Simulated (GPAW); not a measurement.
**Core-hole calculation of the Ga K edge in zinc-blende (GaAs)₁₋ₓ(GaP)ₓ at x = 0.5**

Aim: the Ga K edge in zinc-blende (GaAs)₁₋ₓ(GaP)ₓ at x = 0.5, one member of a composition series.

Program: GPAW 26.7.0. Level of theory: X-ray absorption from dipole matrix elements to empty bands, plane-wave PAW LDA. Results are calculated unless marked as measured.

## Step 1: Set-up

The cell holds 16 atoms: 8 Ga, 4 As and 4 P. Cell: a = 7.852 Å, b = 7.852 Å, c = 7.852 Å, α = 60.0°, β = 60.0°, γ = 60.0°. 16-atom zinc-blende cell, 4 of 8 As sites taken by P at random, lattice constants typed for the ends and interpolated (Vegard).

## Step 2: Relaxation

The cell was built by hand, so its atoms are relaxed first: near-edge features follow bond lengths closely.

The input, relax.py:

```python
import numpy as np
from ase import Atoms
from ase.parallel import parprint, paropen
from gpaw import GPAW, PW, FermiDirac, Mixer, MixerDif, setup_paths
from ase.optimize import BFGS

atoms = Atoms('GaAsGaPGaAsGaPGaAsGaPGaAsGaP',
    cell=[[0, 5.552, 5.552],
     [5.552, 0, 5.552],
     [5.552, 5.552, 0]],
    scaled_positions=[[0.000932, 0.997887, 0.002008],
     [0.125881, 0.125214, 0.124152],
     [0.000951, 0.000006, 0.500293],
     [0.126275, 0.119141, 0.621888],
     [0.999931, 0.500756, 0.001604],
     [0.124477, 0.626374, 0.124471],
     [0.999372, 0.499249, 0.501693],
     [0.124351, 0.626263, 0.625952],
     [0.504357, 0.998832, 0.002357],
     [0.627574, 0.123127, 0.12433],
     [0.500314, 0.00052, 0.5017],
     [0.626041, 0.125623, 0.626869],
     [0.501585, 0.499467, 0.002092],
     [0.625586, 0.624704, 0.122995],
     [0.499763, 0.499369, 0.501671],
     [0.626078, 0.624269, 0.619345]],
    pbc=True)
atoms.calc = GPAW(legacy_gpaw=True, mode=PW(400, force_complex_dtype=True), xc='LDA', setups={},
    kpts={'size': (3, 3, 3), 'gamma': True}, occupations=FermiDirac(0.08),
    charge=0, mixer=Mixer(0.1, 5, 50), maxiter=150,
    convergence={'density': 0.0001, 'eigenstates': 1e-6}, txt='relax.txt')
steps = []
opt = BFGS(atoms, logfile='-')
opt.attach(lambda: steps.append([atoms.get_potential_energy(), float(np.linalg.norm(atoms.get_forces(), axis=1).max())]))
done = opt.run(fmax=0.05, steps=30)
out = dict(done=bool(done), steps=steps, frac=atoms.get_scaled_positions().tolist())
import json
with paropen('out.json', 'w') as f:
    json.dump(out, f)
```

Run with:

```bash
> OMP_NUM_THREADS=1 mpirun -n 4 gpaw python relax.py
```

Numbers of over 12 decimals in the logs are rounded to 6 here.

Output:

```text
Input parameters:
  convergence: {density: 0.0001,
                eigenstates: 1e-06}
  kpts: {gamma: True,
         size: (3, 3, 3)}
  maxiter: 150
  mixer: {backend: pulay,
          beta: 0.1,
          method: separate,
          nmaxold: 5,
          weight: 50}
  mode: {ecut: 400.0,
         force_complex_dtype: True,
         name: pw}
  occupations: {fixmagmom: False,
                name: fermi-dirac,
[...]
No difference between direct/indirect transitions

Forces in eV/Ang:
[...]
14 Ga    0.01686    0.02861   -0.00229
 15 P    -0.00560    0.00302    0.00975
Step     Time          Energy          fmax
BFGS:    0 02:06:16      -79.422226        0.996001
BFGS:    1 02:06:36      -79.487080        0.790178
BFGS:    2 02:06:57      -79.591268        0.128328
BFGS:    3 02:07:09      -79.593118        0.106044
BFGS:    4 02:07:23      -79.595466        0.046047
[key lines of the parts left out:]
Converged after 7 iterations.
Dipole moment: (-22.286306, -22.866414, -26.049016) |e|*Ang
Free energy:    -79.595466
Fermi level: 5.22458
```

The job ended after 1.7 min (4 MPI ranks of Arm Neoverse V2, shared host; peak memory 0.31 GiB).

In 4 steps the energy fell by 173 meV (energies extrapolated to zero smearing) and the largest force to 0.046 eV/Å. Atom 13 (Ga; the text counts from 1, the script from 0) is among those that moved most, by 0.06 Å.

## Step 3: Ground state of the crystal

A plain self-consistent run shows whether there is a gap, which decides the set-up of the core-hole run.

The input, scf.py:

```python
import numpy as np
from ase import Atoms
from ase.parallel import parprint, paropen
from gpaw import GPAW, PW, FermiDirac, Mixer, MixerDif, setup_paths
from gpaw.test import gen
setup_paths.insert(0, '.')
gen('Ga', name='nch1s', xcname='LDA', corehole=(1, 0, 0), write_xml=True)
from gpaw.mpi import world
world.barrier()

atoms = Atoms('GaAsGaPGaAsGaPGaAsGaPGaAsGaP',
    cell=[[0, 5.552, 5.552],
     [5.552, 0, 5.552],
     [5.552, 5.552, 0]],
    scaled_positions=[[0.0040957, 0.0014875, 0.9929941],
     [0.1266606, 0.124875, 0.1242914],
     [0.9981615, 0.9973114, 0.505256],
     [0.1260998, 0.1232919, 0.6245622],
     [0.0027003, 0.5022111, 0.9943022],
     [0.1260185, 0.6241328, 0.1261623],
     [0.9984944, 0.4958948, 0.5075506],
     [0.124575, 0.6245233, 0.6256216],
     [0.5040008, 0.0015001, 0.9949765],
     [0.6267518, 0.1246796, 0.1261853],
     [0.4989075, 0.9975514, 0.5074773],
     [0.6254666, 0.1247807, 0.6262212],
     [0.5032689, 0.5019485, 0.9923261],
     [0.6253878, 0.6242791, 0.1253573],
     [0.49725, 0.497622, 0.5064053],
     [0.6255877, 0.6246963, 0.6239827]],
    pbc=True)
atoms.calc = calc = GPAW(legacy_gpaw=True, mode=PW(400, force_complex_dtype=True), xc='LDA', setups={0: 'nch1s'},
    kpts={'size': (3, 3, 3), 'gamma': True}, occupations=FermiDirac(0.05),
    charge=0, mixer=Mixer(0.1, 5, 50), maxiter=150,
    convergence={'density': 0.0001, 'eigenstates': 1e-6}, txt='scf.txt')
energy = atoms.get_potential_energy() + calc.get_reference_energy()
ef = calc.get_fermi_level()
out = dict(energy=energy, fermi=ef, forces=atoms.get_forces().tolist())
parprint(f'all-electron energy {energy:.4f} eV, Fermi level {ef:.4f} eV')
ev = np.array([[calc.get_eigenvalues(k, s) for k in range(len(calc.get_ibz_k_points()))] for s in range(calc.get_number_of_spins())])
out['homo'], out['lumo'], out['counts'] = ev[ev < ef].max(), ev[ev > ef].min(), sorted(set((ev < ef).sum((0, 2)).tolist()))
out['filled'] = (ev[:, 0] < ef).sum(1).tolist()
import json
with paropen('out.json', 'w') as f:
    json.dump(out, f)
```

Run with:

```bash
> OMP_NUM_THREADS=1 mpirun -n 4 gpaw python scf.py
```

Output:

```text
Input parameters:
  convergence: {density: 0.0001,
                eigenstates: 1e-06}
  kpts: {gamma: True,
         size: (3, 3, 3)}
  maxiter: 150
  mixer: {backend: pulay,
          beta: 0.1,
          method: separate,
          nmaxold: 5,
          weight: 50}
  mode: {ecut: 400.0,
         force_complex_dtype: True,
         name: pw}
  occupations: {fixmagmom: False,
                name: fermi-dirac,
                width: 0.05}
  setups: {0: nch1s}

Initialize ...

[... PAW data sets ...]

Reference energy: -705234.503342  # eV

Spin-paired calculation

[... convergence settings ...]
Symmetries present (total): 1
  [... symmetry matrices ...]

27 k-points: 3 x 3 x 3 Monkhorst-Pack grid
14 k-points in the irreducible part of the Brillouin zone
       k-points in crystal coordinates                weights
   0:     0.00000000    0.00000000    0.00000000          1/27
   1:     0.00000000    0.00000000    0.33333333          2/27
   2:     0.00000000    0.33333333   -0.33333333          2/27
   3:     0.00000000    0.33333333    0.00000000          2/27
   4:     0.00000000    0.33333333    0.33333333          2/27
   5:     0.33333333   -0.33333333   -0.33333333          2/27
   6:     0.33333333   -0.33333333    0.00000000          2/27
   7:     0.33333333   -0.33333333    0.33333333          2/27
   8:     0.33333333    0.00000000   -0.33333333          2/27
   9:     0.33333333    0.00000000    0.00000000          2/27
          ...
  13:     0.33333333    0.33333333    0.33333333          2/27

Wave functions: Plane wave expansion
  Cutoff energy: 400.000 eV
  Number of coefficients (min, max): 6177, 6253
  Pulay-stress correction: 0.000000 eV/Ang^3 (de/decut=0.000000)
  Using FFTW library
  Wavefunction extrapolation:
    Improved wavefunction reuse through dual PAW basis

Occupation numbers: Fermi-Dirac:
  width: 0.0500  # eV

Eigensolver
   Davidson(niter=2)

Densities:
  Coarse grid: 40*40*40 grid
  Fine grid: 80*80*80 grid
  Total Charge: 0.000000

Density mixing:
  Method: separate
  Backend: pulay
  Linear mixing parameter: 0.1
  old densities: 5
  Width of damping distribution: 1.1
  Damping of long wavelength oscillations: 50

[... Hamiltonian set-up ...]
Number of atoms: 16
Number of atomic orbitals: 64
Number of bands in calculation: 43
Number of valence electrons: 64
Bands to converge: occupied

... initialized

Initializing position-dependent things.

Density initialized from atomic densities
Creating initial wave functions:
  43 bands from LCAO basis set

                             Ga

                      Ga

                           Ga
                        P    Ga
                As
                    Ga
                  P
                      Ga
         As            P   Ga
              As

                P
                    Ga
       As

Atomic positions and initial magnetic moments

Positions:
   0 Ga     5.521362    5.535843    0.030998    ( 0.0000,  0.0000,  0.0000)
   1 As     1.383372    1.393286    1.396526    ( 0.0000,  0.0000,  0.0000)
   2 Ga     8.342254    8.346974   11.078866    ( 0.0000,  0.0000,  0.0000)
   3 P      4.152086    4.167675    1.384623    ( 0.0000,  0.0000,  0.0000)
   4 Ga     8.308642    5.535358    2.803268    ( 0.0000,  0.0000,  0.0000)
   5 As     4.165638    1.400108    4.164840    ( 0.0000,  0.0000,  0.0000)
   6 Ga     5.571129    8.361562    8.296849    ( 0.0000,  0.0000,  0.0000)
[...]
13 As     4.161981    4.168137    6.938151    ( 0.0000,  0.0000,  0.0000)
  14 Ga     5.574360    5.572294    5.523529    ( 0.0000,  0.0000,  0.0000)
  15 P      6.932666    6.937615    6.941577    ( 0.0000,  0.0000,  0.0000)

Unit cell:
           periodic     x           y           z      points  spacing
  1. axis:    yes    0.000000    5.552000    5.552000    40     0.1603
  2. axis:    yes    5.552000    0.000000    5.552000    40     0.1603
  3. axis:    yes    5.552000    5.552000    0.000000    40     0.1603

  Lengths:   7.851714   7.851714   7.851714
  Angles:   60.000000  60.000000  60.000000

Effective grid spacing dv^(1/3) = 0.1749

iter:   1   -80.972352
iter:   2   -80.562636   -1.83  -0.84
iter:   3   -79.728170   -1.51  -0.89
iter:   4   -79.660921   -3.00  -1.36
iter:   5   -79.634279   -2.33  -1.46
iter:   6   -79.636562c  -2.60  -1.93
iter:   7   -79.611036c  -4.03  -1.83
iter:   8   -79.596027   -3.38  -2.01
iter:   9   -79.600049c  -4.02  -2.61
iter:  10   -79.595387c  -4.02  -2.33
iter:  11   -79.595412c  -5.27  -3.51
iter:  12   -79.595413c  -5.90  -3.54
iter:  13   -79.595396c  -6.17c -3.46
iter:  14   -79.595395c  -7.44c -3.92
iter:  15   -79.595396c  -7.10c -4.16c

Converged after 15 iterations.

Dipole moment: (-22.285037, -22.865354, -26.047428) |e|*Ang

Energy contributions relative to reference atoms: (reference = -705234.503342)

Kinetic:       +203.402453
Potential:     -180.613974
External:        +0.000000
XC:            -102.525412
Entropy (-ST):   -0.000014
Local:           +0.141544
SIC:             +0.000000
--------------------------
Free energy:    -79.595403
Extrapolated:   -79.595396

Showing only first 2 kpts
 Kpt  Band  Eigenvalues  Occupancy
  0    30      4.74870    1.99984
  0    31      4.74965    1.99983
  0    32      5.65360    0.00034
  0    33      5.84715    0.00001

  1    30      4.41473    2.00000
  1    31      4.41672    2.00000
  1    32      6.04308    0.00000
  1    33      6.46734    0.00000

Fermi level: 5.21908

Gap: 0.904 eV
Transition (v -> c):
  (s=0, k=0, n=31, [0.00, 0.00, 0.00]) -> (s=0, k=0, n=32, [0.00, 0.00, 0.00])
No difference between direct/indirect transitions

Forces in eV/Ang:
  0 Ga   -0.01070   -0.01268   -0.00050
  1 As    0.01903    0.01611   -0.02097
  2 Ga    0.02861    0.03564   -0.00232
  3 P     0.00256   -0.01025    0.01797
  4 Ga   -0.01976   -0.01970    0.00897
  5 As    0.00930    0.00305   -0.00884
  6 Ga    0.01512   -0.00289   -0.00199
[...]
13 As    0.00950    0.01105   -0.00563
 14 Ga    0.01653    0.02851   -0.00207
 15 P    -0.00404    0.00543    0.00893
Scalar-relativistic atomic LDA calculation for Ga (Gallium, Z=31)
Core hole in 1s state (1s occupation: 2.0)
600 radial gridpoints.
|------------------------------------------------|
|------------------------------------------------|
[... the atom generator's iteration count ...]

Energy contributions:
-------------------------
Kinetic:    +1972.184799
XC:           -72.597836
Potential:  -3840.247246
-------------------------
Total:      -1940.660283

state      eigenvalue         ekin         rmax
-----------------------------------------------
1s^2.0 :  -375.030000   481.718074        0.032
2s^2.0 :   -46.288952    91.904266        0.183
2p^6.0 :   -40.360200    89.727351        0.146
3s^2.0 :    -5.415739    20.699600        0.565
3p^6.0 :    -3.626001    18.420027        0.567
3d^10.0:    -0.713236    12.977628        0.531
4s^2.0 :    -0.336865     1.972734        1.883
4p^1.0 :    -0.100461     0.934904        2.519
-----------------------------------------------
(units: Bohr and Hartree)

Generating PAW setup
Kinetic energy of the core from tauc = 1987.570136
Cutoffs:
rc(s)=2.200
rc(p)=2.200
rc(d)=2.200
rc(vbar)=1.980
rc(comp)=2.200
rc(nct)=2.200

Kinetic energy of the core states: 1967.304428
Charge: 0.0
Core electrons: 28.0
Valence electrons: 3.0
Pseudo-core charge: 1.942142
Shape function alpha=2.066
Pseudo-electron charge 5.235165
state    eigenvalue         norm
--------------------------------
4s(2) :    -0.336865     1.140380
*s    :     0.663135
4p(1) :    -0.100461     1.012264
*p    :     0.899539
*d    :     0.000000
--------------------------------

Diagonalizing with gridspacing h=0.050

state   all-electron     PAW
-------------------------------
4s:      -0.336865    -0.337024
4p:      -0.100461    -0.100552
*d:                    0.030615
*f:                    0.065359
-------------------------------
all-electron energy -705314.0987 eV, Fermi level 5.2191 eV
```

Elapsed: 33 s, on 4 MPI ranks; peak memory 0.32 GiB.

The mesh shows a gap of 0.90 eV. The excited electron is kept all the same, so that all members of the series, with or without a gap, are treated alike.

## Step 4: Reference energy of the cell

The photon energy needs a difference of total energies, so the cell and mesh of the coming hole run are first run without a hole.

Changes to scf.py since step 3:

```diff
@@ -32,3 +32,3 @@
 atoms.calc = calc = GPAW(legacy_gpaw=True, mode=PW(400, force_complex_dtype=True), xc='LDA', setups={0: 'nch1s'},
-    kpts={'size': (3, 3, 3), 'gamma': True}, occupations=FermiDirac(0.05),
+    kpts={'size': (3, 3, 3), 'gamma': True}, occupations=FermiDirac(0.02),
     charge=0, mixer=Mixer(0.1, 5, 50), maxiter=150,
```

Output:

```text
Input parameters:
  convergence: {density: 0.0001,
                eigenstates: 1e-06}
  kpts: {gamma: True,
         size: (3, 3, 3)}
  maxiter: 150
  mixer: {backend: pulay,
          beta: 0.1,
          method: separate,
          nmaxold: 5,
          weight: 50}
  mode: {ecut: 400.0,
         force_complex_dtype: True,
         name: pw}
  occupations: {fixmagmom: False,
                name: fermi-dirac,
[...]
4s(2) :    -0.336865     1.140380
*s    :     0.663135
4p(1) :    -0.100461     1.012264
*p    :     0.899539
*d    :     0.000000
--------------------------------

Diagonalizing with gridspacing h=0.050

state   all-electron     PAW
-------------------------------
4s:      -0.336865    -0.337024
4p:      -0.100461    -0.100552
*d:                    0.030615
*f:                    0.065359
-------------------------------
all-electron energy -705314.0987 eV, Fermi level 5.2433 eV
[key lines of the parts left out:]
Converged after 15 iterations.
Dipole moment: (-22.285027, -22.865344, -26.047424) |e|*Ang
Free energy:    -79.595402
Fermi level: 5.24325
```

The job ended after 34 s (4 MPI ranks; peak memory 0.32 GiB; 2.3 min of CPU time).

Reference energy: -705314.099 eV with the cores included.

(Continued in part 2 of 2.)

[Banner, clock and machine lines of the logs are left out without a mark of their own.]

[Logs are printed without paths, hosts, clocks, repeated set-up lines and the standing remarks that a program may print on its own settings, such as how far it seeks lower states.]

[Hosts, paths, dates, database ids (printed as entryN), source tags and the programs' standing remarks are cut or masked in the printed files.]

[Lists of maxima count a maximum above −3 eV only where it reaches 4 % of the highest in the window and stands out from its surroundings by 2 % of it (1.5 % where it reaches 55 %); shoulders and weaker maxima are passed over, and of the rest the first, up to two pre-edge ones and the few strongest are named.]
